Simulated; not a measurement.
# Na2HgTeO (built on the sites of a database entry of Na2HgO2): phonon inputs changed

Which inputs matter for the phonons of Na2HgTeO (built on the sites of a database entry of Na2HgO2), and which break the run?

Calculated with an electronic-structure code; DFT PBEsol, scalar-relativistic, plane waves, PAW.

The structure was built from a prototype and need not be the compound's stable phase.

**1. The starting structure**

The structure is tetragonal, space group I4mm (No. 107). The conventional cell has a = 4.179 Å, b = 4.179 Å, c = 15.319 Å, α = 90.00°, β = 90.00°, γ = 90.00°. Nearest to Na lie 1 O at 2.27 Å and 4 Te at 3.08 Å. Na has 4 O at 2.96 Å and 1 Te at 3.05 Å nearest. Nearest to Hg lie 1 O at 1.98 Å and 1 Te at 2.56 Å. O has 1 Hg at 1.98 Å and 1 Na at 2.27 Å nearest. Nearest to Te lie 1 Hg at 2.56 Å and 5 Na at 3.05 to 3.08 Å. Farther neighbours and most contacts between anions are not listed.

**2. Zone-centre response**

The cell comes from relaxations at this level that are not shown. The zone centre is the only wavevector solved here; it holds the modes that light can see, as far as symmetry allows. No field response is asked, since the mesh shows no gap.

File input.yaml:

```yaml
crystal:
  lattice:
    - [-2.0895084387, 2.0895084387, 7.6596616985]
    - [2.0895084387, -2.0895084387, 7.6596616985]
    - [2.0895084387, 2.0895084387, -7.6596616985]
  atoms:
    - { symbol: Na, position: [0.3026636006, 0.3026636006, 0.0] }
    - { symbol: Na, position: [0.6591120556, 0.6591120556, 0.0] }
    - { symbol: Hg, position: [0.0252014435, 0.0252014435, 0.0] }
    - { symbol: O, position: [0.1546789737, 0.1546789737, 0.0] }
    - { symbol: Te, position: [0.8583439267, 0.8583439267, 0.0] }
kpoints:
  mp_grid: { grid: [12, 12, 12] }
hamiltonian:
  xc: pbesol
scf:
  occupations: { method: methfessel_paxton, width: 0.2 }
output:
  eigenvalues: true
phonons:
  method: dfpt
```

Started as:

```
$ dft run input.yaml --threads 8 --pin off --max-ram 14336MiB --backend cpu --events-out ev --progress --plain --runs-dir out
```

Numbers of over 12 decimals in the logs are rounded to 6 here.

The program printed:

```text
zone centre: on kpoints.mp_grid the ground state, and the responses unless they are solved on pairs of k-points, stand on 280 of the mesh's 1728 k-points, reduced under 4 symmetry operations, with k and −k counted as one. Each operation leaves every solved displacement unchanged or reverses it
Engine: dft, x86_64-unknown-linux-gnu
Pseudopotentials: kind: paw
Pseudopotential: Na, paw, valence charge 9, recommended cutoff 420 eV (normal), Na.paw
Pseudopotential: Hg, paw, valence charge 20, recommended cutoff 420 eV (normal), Hg.paw
Pseudopotential: O, paw, valence charge 6, recommended cutoff 420 eV (normal), O.paw
Pseudopotential: Te, paw, valence charge 16, recommended cutoff 420 eV (normal), Te.paw
Functional definition: PBEsol
  exchange = pbesol_x
  correlation = pbesol_c
Crystal: 5 atoms, lattice volume = 133.770 Å³
Basis set: ecut = 420 eV, 2589 PW (Γ), exchange–correlation on 120×120×120 points (8 copies of the dense FFT grid, shifted against one another)
Bands: 36, of which v1, the nominal top of the filled ones, is band 30 counted from 1 (29 counted from 0)
Symmetry: 8 space group operations
k-points: 280 of 1728 (irreducible under 4 space group operations, time reversal used)
Non-local potential: Na, projectors of the file, l = 0: 3, l = 1: 2, l = 2: 1
Non-local potential: Hg, projectors of the file, l = 0: 3, l = 1: 2, l = 2: 2, l = 3: 1
Non-local potential: O, projectors of the file, l = 0: 2, l = 1: 2, l = 2: 1
Non-local potential: Te, projectors of the file, l = 0: 2, l = 1: 2, l = 2: 2, l = 3: 2
PAW form: soft (Blöchl's): semilocal exchange-correlation on the pseudo side does not see the compensation charge
PAW frozen core: Na, regenerated for the run's functional, and the local potential with it (the file was generated under x = pbe(κ = 0.804, μ = 0.219515), c = pbe(β = 0.066725))
PAW frozen core: Hg, regenerated for the run's functional, and the local potential with it (the file was generated under x = pbe(κ = 0.804, μ = 0.219515), c = pbe(β = 0.066725))
PAW frozen core: O, regenerated for the run's functional, and the local potential with it (the file was generated under x = pbe(κ = 0.804, μ = 0.219515), c = pbe(β = 0.066725))
PAW frozen core: Te, regenerated for the run's functional, and the local potential with it (the file was generated under x = pbe(κ = 0.804, μ = 0.219515), c = pbe(β = 0.066725))
PAW one-centre angular grid: Na, 110 points (default); XC on 64 Gauss nodes
PAW one-centre angular grid: Hg, 590 points (default); XC on 64 Gauss nodes
PAW one-centre angular grid: O, 110 points (default); XC on 64 Gauss nodes
PAW one-centre angular grid: Te, 590 points (default); XC on 64 Gauss nodes
Initial density: superposition of atomic densities (neutral atoms: chi_scale 0, normalization atom), corrected by the library's trained network
Initial wavefunctions: pseudopotential atomic-orbital guess
Functional: x = pbesol(κ = 0.804, μ = 0.123457), c = pbesol(β = 0.046)
SCF iter   1: F=—  HF=-24082.823074 eV  |F-HF|=—  |Δ(HF+E_count)|=         —  Δρ=1.18e-2  dr2=3.22e-1  ethr=1.77e-3  ⟨swp⟩=6.1  Hψ=41300  notcnv=0
preconditioner: auto → Resta (q_TF=auto, 2.387 Å⁻¹)  ε∞=3.7  [insulator: Δε(μ)=0.340 eV  Ē_g=9.994 eV  σ=0.200 eV  W_gap=0.88  n_scr=32 (ndim 8)  ℏωp=16.4 eV  f_vac=0.168  D(μ)=0.21/eV (n_scr^D=0)  ε∞_Penn≈3.7]
SCF iter   2: F=—  HF=-24082.785801 eV  |F-HF|=—  |Δ(HF+E_count)|=   3.73e-2  S|Δr|=    0.00e0  Δρ=9.66e-3  dr2=1.20e-1  ethr=5.37e-4  ⟨swp⟩=2.0  Hψ=16980  notcnv=0  defer=288
preconditioner: auto → none  [metal: Δε(μ)=0.078 eV  Ē_g=10.121 eV  σ=0.200 eV  W_gap=0.32  n_scr=32 (ndim 8)  ℏωp=16.4 eV  f_vac=0.166  D(μ)=0.29/eV (n_scr^D=0)]
SCF iter   3: F=—  HF=-24082.761700 eV  |F-HF|=—  |Δ(HF+E_count)|=   2.41e-2  S|Δr|=    0.00e0  Δρ=1.50e-3  dr2=5.40e-3  ethr=2.01e-4  ⟨swp⟩=2.0  Hψ=13401  notcnv=0  defer=288
SCF iter   4: F=—  HF=-24082.760779 eV  |F-HF|=—  |Δ(HF+E_count)|=   9.21e-4  S|Δr|=    0.00e0  Δρ=7.96e-4  dr2=1.34e-3  ethr=9.00e-6  ⟨swp⟩=2.0  Hψ=15092  notcnv=0  defer=106
SCF iter   5: F=—  HF=-24082.760686 eV  |F-HF|=—  |Δ(HF+E_count)|=   9.34e-5  S|Δr|=    0.00e0  Δρ=3.16e-4  dr2=1.77e-4  ethr=2.23e-6  ⟨swp⟩=2.2  Hψ=13551  notcnv=0  defer=106
SCF iter   6: F=—  HF=-24082.760707 eV  |F-HF|=—  |Δ(HF+E_count)|=   2.13e-5  S|Δr|=    0.00e0  Δρ=1.42e-4  dr2=1.73e-5  ethr=2.95e-7  ⟨swp⟩=2.0  Hψ=11397  notcnv=0  defer=106
SCF iter   7: F=—  HF=-24082.760723 eV  |F-HF|=—  |Δ(HF+E_count)|=   1.58e-5  S|Δr|=    0.00e0  Δρ=3.10e-5  dr2=1.09e-6  ethr=2.88e-8  ⟨swp⟩=2.0  Hψ=13166  notcnv=0  defer=106
SCF iter   8: F=—  HF=-24082.760819 eV  |F-HF|=—  |Δ(HF+E_count)|=   9.63e-5  S|Δr|=    0.00e0  Δρ=8.52e-6  dr2=7.13e-8  ethr=1.82e-9  ⟨swp⟩=2.0  Hψ=14542  notcnv=0  defer=110
SCF iter   9: F=—  HF=-24082.760819 eV  |F-HF|=—  |Δ(HF+E_count)|=   1.03e-7  S|Δr|=    0.00e0  Δρ=1.83e-6  dr2=5.22e-9  ethr=1.19e-10  ⟨swp⟩=2.0  Hψ=13767  notcnv=0  defer=110
SCF iter  10: F=—  HF=-24082.760819 eV  |F-HF|=—  |Δ(HF+E_count)|=  5.75e-10  S|Δr|=    0.00e0  Δρ=5.01e-7  dr2=2.16e-10  ethr=8.71e-12  ⟨swp⟩=2.0  Hψ=13435  notcnv=0  defer=110
SCF iter  11: F=—  HF=-24082.760819 eV  |F-HF|=—  |Δ(HF+E_count)|=  2.87e-10  S|Δr|=    0.00e0  Δρ=1.90e-7  dr2=4.79e-11  ethr=1.00e-12  ⟨swp⟩=2.0  Hψ=12738  notcnv=0  defer=110
SCF iter  12: F=—  HF=-24082.760819 eV  |F-HF|=—  |Δ(HF+E_count)|=  6.91e-11  S|Δr|=    0.00e0  Δρ=2.20e-7  dr2=7.14e-11  ethr=1.00e-12  ⟨swp⟩=2.0  Hψ=10536  notcnv=0  defer=110
SCF iter  13: F=-24082.760819 eV  HF=-24082.760819 eV  |F-HF|=7.28e-12  |Δ(HF+E_count)|=  1.46e-11  S|Δr|=    0.00e0  Δρ=4.78e-8  dr2=4.28e-12  ethr=1.00e-12  ⟨swp⟩=11.8  Hψ=49724  notcnv=0
SCF 1 converged in 13 iterations: F = -24082.760819 eV  dr2 = 4.28e-12
  greatest PAW one-centre occupation: 1.000 electrons in one spin orbital (limit 2), on the Hg atom at site 2 (counted from 0), in its partial waves of l = 0
DFPT response loops at Γ: preconditioner auto → none (partly filled bands, converged f_vac=0.168); β = 0.50; Broyden in place of MSR1
SCF converged after 13 iterations
Stability not checked: this state was not tested for a lower state beside it, because cold or Methfessel-Paxton smearing, or corrected tetrahedra, fill the levels in a way that the test cannot read (fill_not_monotonic; see scf.lower_state_search)
Free energy (F): -24082.760819 eV
Harris-Foulkes:  -24082.760819 eV  (|F-HF|=7.28e-12)
Internal energy: -24082.764294 eV  (E = F + TS)
E sigma→0 (E₀):  -24082.761688 eV
Entropy (-TS):   0.003475 eV (0.695 meV/atom)
Fermi energy:    5.655048 eV
--- Per-component energies (eV) ---
  E_band       = -1295.156029
  E_kinetic    = 1199.559534
  E_local      = -8137.065040  (includes V_loc(G=0)·N_el)
  E_nonlocal   = 48.218434
  E_hartree    = 3544.665592
  E_xc         = -491.668002
  E_vxc        = -558.160897  (∫ρ·V_xc dr)
  E_paw        = -15043.883309  (= ΣΔE_a)
  E_vpaw       = -937.042216  (= ΣTr[D̂ρ^β])
  E_aug_tail   = 0.003048  (compensation charges beyond the density's cutoff)
  E_ewald      = -5203.442695
  E_core_change = 0.848142  (= ΣΔE_core)
  E_smearing   = 0.003475  (= −TS)
  E_closure    = -0.000000  (closes the sum)
  Σ components = -24082.760819   (vs F -24082.760819, Δ=0.00e0)
--- Band table (eV; the first three rows and the last of 280) ---
  k-point 0: bands = [... 26 lower, 3.4374, 3.4374, 5.2644, 5.2644, 5.5495, 9.4106, 10.3011, 10.5634, ... 2 higher]
  k-point 1: bands = [... 26 lower, 3.3705, 3.4022, 4.9600, 5.0567, 5.7434, 9.7227, 10.0905, 10.3471, ... 2 higher]
  k-point 2: bands = [... 26 lower, 3.2040, 3.3056, 4.4597, 4.5854, 6.1185, 8.9642, 9.5053, 10.5496, ... 2 higher]
  k-point 279: bands = [... 26 lower, 3.3856, 3.3856, 5.3659, 5.3659, 7.2188, 7.7598, 9.3851, 10.5023, ... 2 higher]
--- Phonons (Γ-DFPT): 10 representative perturbations + reference, on 280 of 1728 k-points (Σ response iterations 36) ---
  k mesh reduced under 4 symmetry operations, with k and −k counted as one. Each operation leaves every solved displacement unchanged or reverses it
  ASR residual: 4.871e-4 → 0.000e0 eV/Å²; symmetrization residual: 5.626e-6 eV/Å²
  ASR residual per site (eV/Å²): 4.87e-4 4.11e-5 2.80e-5 2.58e-4 2.76e-5
  Γ frequencies (cm⁻¹): -130.11 -130.11 0.00 0.00 0.00 10.05 10.05 95.81 95.81 154.84 177.96 182.81 182.81 206.74 597.89
  non-analytic LO–TO correction: not included (Born effective charges unavailable; polar crystals: no LO–TO splitting at Γ)
```

Run time: 4.5 min. Hardware: 8 threads of Intel Xeon Platinum 8488C (Sapphire Rapids), shared host; peak memory 4.2 GiB; 34 min of CPU time.

In the SCF lines HF is the Harris–Foulkes energy and dr2 the Hartree energy of the density residual, in eV; the loop may stop once dr2 is under the threshold and the program's other checks hold. Hψ counts applications of the Hamiltonian.

Numbers from this step:

* volume per atom: 26.75 Å³
* gap on the k-mesh: 0 eV
* sum-rule residual before enforcement: 4.87e-4 eV/Å²
* point group: 4mm
* highest optical mode at the zone centre (no LO-TO term): 597.9 cm⁻¹
* lowest optical zone-centre mode: -130.1 cm⁻¹

Patterns of degenerate modes are one choice out of their space. The modes at Γ (shares of kinetic energy by element, %) (negative means imaginary):

```csv
mode,frequency (cm⁻¹),symmetry,Na %,Hg %,O %,Te %
1,-130.1,E,52,1,47,0
2,-130.1,E,52,1,47,0
3,0.0,acoustic,12,51,4,33
4,0.0,acoustic,12,51,4,33
5,0.0,acoustic,12,51,4,33
6,10.1,E,16,25,4,55
7,10.1,E,16,25,4,55
8,95.8,E,34,23,43,0
9,95.8,E,34,23,43,0
10,154.8,A1,93,4,0,2
11,178.0,A1,85,0,0,14
12,182.8,E,87,0,1,12
13,182.8,E,87,0,1,12
14,206.7,A1,9,38,2,51
15,597.9,A1,0,6,94,0
```

Displacements in mode 1 (-130.1 cm⁻¹), the largest set to 1:
```
Na1  0.02  0.00  0.00
Na2  0.87  0.00  0.00
Hg3 -0.04  0.00  0.00
O4  -1.00  0.00  0.00
Te5  0.03  0.00  0.00
```

Displacements in mode 8 (95.8 cm⁻¹), the largest set to 1:
```
Na1  0.24  0.00  0.00
Na2  0.71  0.00  0.00
Hg3 -0.21  0.00  0.00
O4   1.00  0.00  0.00
Te5  0.03  0.00  0.00
```

Before it was imposed, the acoustic sum rule was missed by 4.9e-4 eV/Å². Small misses are needed for a sound result but don't prove that mesh and cutoff are converged. The lowest optical mode is imaginary, 130.1i cm⁻¹, so the energy falls along it.

**3. Test: fixed occupations**

The change under test: fixed occupations. Fixed occupations suit insulators. Against the base run the input also has a 2×2×2 q mesh and a cap on SCF iterations.

input.yaml, the sections that differ from step 2:

```yaml
scf:
  occupations: { method: fixed }
  max_iter: 90
phonons:
  method: dfpt
  qmesh: [2, 2, 2]
  temperatures: { t_max: 1000, t_step: 50 }
  qpath:
    path:
      - [[0.0, 0.0, 0.0], [0.0, 0.0, 0.5], [0.25, 0.25, 0.25], [0.0, 0.5, 0.0], [0.0, 0.0, 0.0], [0.5, 0.5, -0.5], [0.26860412, 0.73139588, -0.26860412]]
      - [[-0.26860412, 0.26860412, 0.26860412], [0.0, 0.0, 0.0]]
      - [[0.0, 0.0, 0.5], [-0.03720824, 0.03720824, 0.5]]
      - [[0.5, 0.5, -0.03720824], [0.5, 0.5, -0.5]]
    npoints: 10
# crystal, kpoints, hamiltonian, output: as in step 2
```

The program printed:

```text
Warning: phonons: the dynamical matrix that this run interpolates holds no multipole term above the dipole-dipole one, and a site of this crystal is no centre of inversion, so its interpolated transverse optical and acoustic branches and sound speeds can stay off near Gamma, and the density of states and the thermodynamics with them. What a run solves at a wave vector of phonons.qpoints, Gamma apart, where the deck admits one, is free of this, and under fd what a larger phonons.supercell samples
Engine: dft, x86_64-unknown-linux-gnu
Pseudopotentials: kind: paw
Pseudopotential: Na, paw, valence charge 9, recommended cutoff 420 eV (normal), Na.paw
Pseudopotential: Hg, paw, valence charge 20, recommended cutoff 420 eV (normal), Hg.paw
Pseudopotential: O, paw, valence charge 6, recommended cutoff 420 eV (normal), O.paw
Pseudopotential: Te, paw, valence charge 16, recommended cutoff 420 eV (normal), Te.paw
Functional definition: PBEsol
  exchange = pbesol_x
  correlation = pbesol_c
Crystal: 5 atoms, lattice volume = 133.770 Å³
Basis set: ecut = 420 eV, 2589 PW (Γ), exchange–correlation on 120×120×120 points (8 copies of the dense FFT grid, shifted against one another)
Bands: 36, of which v1, the nominal top of the filled ones, is band 30 counted from 1 (29 counted from 0)
Symmetry: 8 space group operations
k-points: 163 of 1728 (time reversal used)
Non-local potential: Na, projectors of the file, l = 0: 3, l = 1: 2, l = 2: 1
Non-local potential: Hg, projectors of the file, l = 0: 3, l = 1: 2, l = 2: 2, l = 3: 1
Non-local potential: O, projectors of the file, l = 0: 2, l = 1: 2, l = 2: 1
Non-local potential: Te, projectors of the file, l = 0: 2, l = 1: 2, l = 2: 2, l = 3: 2
PAW form: soft (Blöchl's): semilocal exchange-correlation on the pseudo side does not see the compensation charge
PAW frozen core: Na, regenerated for the run's functional, and the local potential with it (the file was generated under x = pbe(κ = 0.804, μ = 0.219515), c = pbe(β = 0.066725))
PAW frozen core: Hg, regenerated for the run's functional, and the local potential with it (the file was generated under x = pbe(κ = 0.804, μ = 0.219515), c = pbe(β = 0.066725))
PAW frozen core: O, regenerated for the run's functional, and the local potential with it (the file was generated under x = pbe(κ = 0.804, μ = 0.219515), c = pbe(β = 0.066725))
PAW frozen core: Te, regenerated for the run's functional, and the local potential with it (the file was generated under x = pbe(κ = 0.804, μ = 0.219515), c = pbe(β = 0.066725))
PAW one-centre angular grid: Na, 110 points (default); XC on 64 Gauss nodes
PAW one-centre angular grid: Hg, 590 points (default); XC on 64 Gauss nodes
PAW one-centre angular grid: O, 110 points (default); XC on 64 Gauss nodes
PAW one-centre angular grid: Te, 590 points (default); XC on 64 Gauss nodes
[...]
SCF iter   5: F=—  HF=-24082.761728 eV  |F-HF|=—  |Δ(HF+E_count)|=   3.78e-4  Δρ=2.20e-4  dr2=1.43e-4  ethr=3.02e-6  ⟨swp⟩=2.2  Hψ=7451  notcnv=0  defer=652
SCF iter   6: F=—  HF=-24082.761748 eV  |F-HF|=—  |Δ(HF+E_count)|=   2.06e-5  Δρ=6.82e-5  dr2=9.30e-6  ethr=2.38e-7  ⟨swp⟩=2.0  Hψ=7796  notcnv=0  defer=633
SCF iter   7: F=—  HF=-24082.761751 eV  |F-HF|=—  |Δ(HF+E_count)|=   3.07e-6  Δρ=2.31e-5  dr2=9.38e-7  ethr=1.55e-8  ⟨swp⟩=2.0  Hψ=9805  notcnv=0  defer=323
SCF iter   8: F=—  HF=-24082.761851 eV  |F-HF|=—  |Δ(HF+E_count)|=   1.00e-4  Δρ=7.88e-6  dr2=7.30e-8  ethr=1.56e-9  ⟨swp⟩=2.0  Hψ=9861  notcnv=0  defer=270
SCF iter   9: F=—  HF=-24082.761852 eV  |F-HF|=—  |Δ(HF+E_count)|=   6.08e-8  Δρ=1.76e-6  dr2=6.04e-9  ethr=1.22e-10  ⟨swp⟩=2.0  Hψ=9836  notcnv=0  defer=270
SCF iter  10: F=—  HF=-24082.761852 eV  |F-HF|=—  |Δ(HF+E_count)|=   1.09e-8  Δρ=5.14e-7  dr2=5.95e-10  ethr=1.01e-11  ⟨swp⟩=2.0  Hψ=9285  notcnv=0  defer=270
[...]
SCF 1 converged in 13 iterations: F = -24082.761852 eV  dr2 = 9.63e-13
[...]
k-points: 476 of 1728 (irreducible under 2 space group operations, time reversal used)
[...]
eigensolver tolerance schedule: the retry pair's looser diagonalisation over-reported the residual by 69001.28 of it (diagonalisation noise at an unbounded share of the residual, at the tolerance the schedule requests for it); recorded, not acted on — ethr = c·dr2/N_el stays at c = 1.0e-1
[...]
SCF 2 converged in 7 iterations: F = -24082.761852 eV  dr2 = 3.24e-12
NSCF: frozen V_eff on 476 k-points
NSCF: frozen V_eff on 476 k-points
[...]
WARN: response: filled and empty bands overlap between k-points by at least 0.050216 eV. The response is that of the bands as a fill by count takes them. With its lowest levels filled, this crystal is a metal, whose carriers screen fields and displacements
DFPT response loops at Γ: preconditioner auto → none (the input reference at scf.mixing.eps_inf says where Resta's filter doesn't serve); β = 0.50; Broyden in place of MSR1
── the response to a field inside a basis, on 14×14×18 k-points: an SCF that follows is theirs, and a resumed run solves both again ──
Bands: 31, of which v1, the nominal top of the filled ones, is band 30 counted from 1 (29 counted from 0)
k-points: 945 of 3528 (irreducible under 2 space group operations, time reversal used)
[...]
Eigensolver: Dense (945 Hₖ)
[...]
SCF 1 converged in 4 iterations: F = -24082.744768 eV  dr2 = 2.56e-8
DFPT response loops at Γ: mixed as the last ones told, above
response: filled and empty bands overlap between k-points by at least 0.030488 eV. The response is that of the bands as a fill by count takes them. With its lowest levels filled, this crystal is a metal, whose carriers screen fields and displacements
response: filled and empty bands overlap between k-points by at least 0.048283 eV. The response is that of the bands as a fill by count takes them. With its lowest levels filled, this crystal is a metal, whose carriers screen fields and displacements
NSCF: frozen V_eff on 163 k-points
NSCF: frozen V_eff on 280 k-points
DFPT response loops at q = (0, 0, 0) (fractional): mixed as the last ones told, above
NSCF: frozen V_eff on 952 k-points
DFPT response loops at q = (0, 0, -0.5) (fractional): mixed as the last ones told, above
```

Run time: 10 min. Hardware: 8 threads; peak memory 9 GiB.

The run was cut off at the time limit after its SCF cycle had converged; no result of it is taken.

The program's message: “Warning: rende”

The fault put into the input: fixed occupations on a metal.

[end of part 1 of 2]

[Logs are printed without paths, hosts, clocks, repeated set-up lines and the standing remarks that a program may print on its own settings, such as how far it seeks lower states.]

[Hosts, paths, dates, database ids (printed as entryN), source tags and the programs' standing remarks are cut or masked in the printed files.]
